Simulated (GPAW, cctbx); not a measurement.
# Reading charge transfer from structure factors

LiNbO3, R3c (no. 161), a = 5.1943 Å, b = 5.1943 Å, c = 13.9912 Å, α = 90.00°, β = 90.00°, γ = 120.00°.

```
atom  mult.       x       y       z
 Nb1      6     2/3     1/3  0.3324
  O1     18  0.2833  0.3253  0.1034
 Li1      6     2/3     1/3  0.0520
```

The start was typed in with rough parameters and relaxed.

Absolute values of the static structure factors of the conventional cell from DFT (PBE, GPAW) against free spherical atoms, in electrons:

| hkl | d (Å) | free atoms | crystal |
| --- | --- | --- | --- |
| 1 0 -2 | 3.784 | 221.10 | 219.52 |
| 104 | 2.761 | 192.20 | 189.92 |
| 110 | 2.597 | 158.71 | 154.54 |
| 006 | 2.332 | 131.54 | 129.12 |
| 113 | 2.269 | 74.63 | 78.59 |
| 202 | 2.141 | 143.39 | 140.74 |
| 2 0 -4 | 1.892 | 209.89 | 210.74 |
| 116 | 1.735 | 193.29 | 194.15 |
| 211 | 1.688 | 27.07 | 27.84 |
| 2 1 -2 | 1.652 | 158.50 | 158.57 |

**Question.** Which way does charge move, and which reflections show it best?

Project each element's phase sum on the total phase. |F| rises if density moves to atoms that scatter in phase and falls if it moves to atoms that scatter against it; the rule is for low angles, since changes of shape take over beyond. Where all elements are in phase the terms compete, and the compactness of the donor's and the acceptor's density matters too.

| hkl | Nb in phase | O in phase | Li in phase | change (e) | (%) |
| --- | --- | --- | --- | --- | --- |
| 1 0 -2 | +6.0 | +2.6 | -5.4 | -1.58 | -0.7 |
| 104 | +6.0 | -2.5 | +4.6 | -2.28 | -1.2 |
| 110 | +6.0 | -8.4 | +6.0 | -4.16 | -2.6 |
| 006 | +5.4 | -5.5 | -4.7 | -2.42 | -1.8 |
| 113 | 0.0 | +14.2 | 0.0 | +3.96 | +5.3 |
| 202 | +6.0 | -6.1 | -5.7 | -2.65 | -1.9 |
| 2 0 -4 | +6.0 | +6.1 | +4.2 | +0.84 | +0.4 |
| 116 | +5.9 | +6.8 | -1.5 | +0.86 | +0.4 |

Low-angle reflections that set elements apart and change by more than 0.05 e: 1 0 -2, 104, 110, 006, 113, 202 and 116. The signs fit a gain of density on O and a loss on Nb and Li, apart from 116. The best witness is 113, +5.3 %, where O enters with +14.2. The real-space density agrees: Voronoi charges Nb +0.89, O -0.35, Li +0.17 e. The shortest bond, Nb–O, has Δρ = +0.06 e/Å³ at its midpoint, low for a shared bond; with the charge transfer this is a polar contact.

Run times and hardware (LiNbO3), on shared hosts:

| program | run | level | atoms | k-mesh | cutoff | hardware | wall time |
| --- | --- | --- | --- | --- | --- | --- | --- |
| GPAW | relaxation | PBE | 10 | 5×5×5 | 900 eV | 8 MPI ranks of Arm Neoverse V2 | 2.3 min |
| GPAW | SCF and density | PBE | 10 | 5×5×5 | 550 eV | 8 MPI ranks of Arm Neoverse V2 | 17 s |
| cctbx | structure factors | – | – | – | – | 1 thread of Arm Neoverse V2 | 0.29 s |

Each time is that of one step. Some steps read the files of earlier runs, which need not all be listed here.

[Outputs are excerpts: Python notices, other lines and further rows are left out; steps that failed or that the build refused (PBEsol, TPSS) are not shown.]

[Logs are printed without paths, hosts, clocks, repeated set-up lines and the standing remarks that a program may print on its own settings, such as how far it seeks lower states.]
